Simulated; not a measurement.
Computed results, one entry a study.

```json
{"subject": "Surface bands of Ta(110), 9 layers, H below", "lattice_ang": [[2.3405, -1.655, 0.0], [2.3405, 1.655, 0.0], [0.0, 0.0, 37.6242]], "atoms": [["Ta", 0.0, 0.0, 0.263], ["Ta", 0.5, 0.5, 0.3253], ["Ta", 0.0, 0.0, 0.3875], ["Ta", 0.5, 0.5, 0.4498], ["Ta", 0.0, 0.0, 0.512], ["Ta", 0.5, 0.5, 0.5742], ["Ta", 0.0, 0.0, 0.6368], ["Ta", 0.5, 0.5, 0.6994], ["Ta", 0.0, 0.0, 0.7594], ["H", 0.5, 0.5, 0.2348]], "method": "plane-wave DFT, PBE, built-in PAW (and 2 further levels or steps)", "program": "unnamed code", "settings_of_one_run": "cutoff 420 eV, 14×14×1 k-mesh, Fermi-Dirac occupations, smearing width 0.05 eV, surface Ta(110), 9 layers, H below", "cost": "5 runs, 46 min in all on 4 threads of Arm Neoverse V1, shared host (the runs of this entry)", "notes": "The program’s warnings: xc potential rough in thin density. The in-plane lattice is held at a typed value, so part of the relaxation answers the strain against the functional’s own lattice constant. Image-potential states are missing at this level, since the potential falls off too fast in the vacuum.", "results": {"work_function_upper_face": "4.76 eV", "work_function_lower_face": "4.09 eV", "largest_split_over_2k_that_stays_linear_in_k": "0.150 eV Å", "surface_weighted_level_nearest_the_fermi_level_at_the_zone_centre": "-0.437 eV"}}
```

[Logs are printed without paths, hosts, clocks, repeated set-up lines and the standing remarks that a program may print on its own settings, such as how far it seeks lower states.]

[Hosts, paths, dates, database ids (printed as entryN), source tags and the programs' standing remarks are cut or masked in the printed files.]

[Maps of the electrostatic potential energy from the program leave out the sawtooth potential of an applied field or a dipole correction, so their vacuum need not be flat; planar profiles and work functions include it.]
